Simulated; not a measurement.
# KSnCl3 (model cell, started as cubic perovskite with Sn in the octahedra), mode at Γ of 61.3i cm⁻¹, pattern of space group no. 38: energy from the parent against largest atomic shift, fitted and tested on a withheld row

System: KSnCl3 (model cell, started as cubic perovskite with Sn in the octahedra), mode at Γ of 61.3i cm⁻¹, pattern of space group no. 38, 1 K, 1 Sn and 3 Cl in the cell. Cell as run: a = 5.482, b = 5.482, c = 5.482 Å, angles 90.0, 90.0, 90.0°, 5 atoms. From the study “KSnCl3 (model cell, started as cubic perovskite with Sn in the octahedra): a soft mode frozen in”.

Method: DFT PBEsol, scalar-relativistic, plane waves, PAW; PAW set soft_1. Settings shared by all rows: cutoff 420 eV. Each path keeps the symmetry of its pattern, so a lower phase may lie along a pattern not tried. Spin-orbit coupling is left out, which can matter for the heavy elements here. The starting cell was built on a prototype and not taken from a measurement, so the phase need not exist.

Results; the value marked ? is withheld:

| largest atomic shift (Å) | energy from the parent (meV/atom) |
| --- | --- |
| 0 | 0.00 |
| 0.04 | -0.12 |
| 0.08 | -0.50 |
| 0.14 | ? |
| 0.22 | -3.54 |
| 0.32 | -6.86 |
| 0.45 | -11.04 |
| 0.6 | -11.20 |

Q: Choose a law, fit it, and give the withheld energy from the parent (largest atomic shift = 0.14 Å).

**Law.** Measured from the parent, where it is zero, the energy is expanded in even powers of the amplitude, as for a mode whose two signs are alike. In symbols, E = c2 u² + c4 u⁴ + c6 u⁶, with energy from the parent in meV/atom.

**Fit.** Least squares on 6 rows gives c2 = -77.9712, c4 = 97.4479 and c6 = 90.8824.

| largest atomic shift (Å) | computed | fit | computed − fit |
| --- | --- | --- | --- |
| 0.04 | -0.12 | -0.125 | 0.005 |
| 0.08 | -0.50 | -0.495 | -0.005 |
| 0.22 | -3.54 | -3.535 | -0.005 |
| 0.32 | -6.86 | -6.865 | 0.005 |
| 0.45 | -11.04 | -11.039 | -0.001 |
| 0.6 | -11.20 | -11.200 | 0.000 |

The quadratic term is negative, so the parent is unstable along this mode; the fit's minimum lies at u = 0.535 Å, 12.2 meV/atom down.

**Prediction.** At largest atomic shift = 0.14 Å the law predicts -1.490 meV/atom. The computed value is -1.49 meV/atom, within one unit of its last digit of the prediction. The row lies between fitted rows, so this is an interpolation. The miss is of the size of the rounding of the printed values.

Wall times in the study that this comes from, which may hold more runs than are used here (PBEsol, KSnCl3, 5 atoms, cutoff 420 eV), all on 4 threads of Arm Neoverse V1, shared host:

| run | k-mesh | q-mesh | runs | wall time |
| --- | --- | --- | --- | --- |
| SCF | 4×4×4 | – | 1 | 1.3 s |
| cell relaxation | 4×4×4 | – | 1 | 5.3 s |
| cell relaxation | 6×6×6 | – | 2 | 4.3 to 7 s each |
| DFPT phonons | 6×6×6 | – | 1 | 80 s |
| cell relaxation | 12×12×12 | – | 3 | 25 s to 4.4 min each |
| DFPT phonons | 12×12×12 | – | 1 | 7.7 min |
| DFPT phonons | 12×12×12 | 2×2×2 | 1 | 14 min |
| SCF | 12×12×12 | – | 25 | 7.2 to 47 s each |
| cell relaxation | 8×8×8 | – | 1 | 34 s |
| DFPT phonons | 8×8×8 | – | 1 | 7.6 min |
| cell relaxation | 9×9×9 | – | 1 | 51 s |
| DFPT phonons | 9×9×9 | – | 1 | 9.7 min |

[Hosts, paths, dates, database ids (printed as entryN), source tags and the programs' standing remarks are cut or masked in the printed files.]
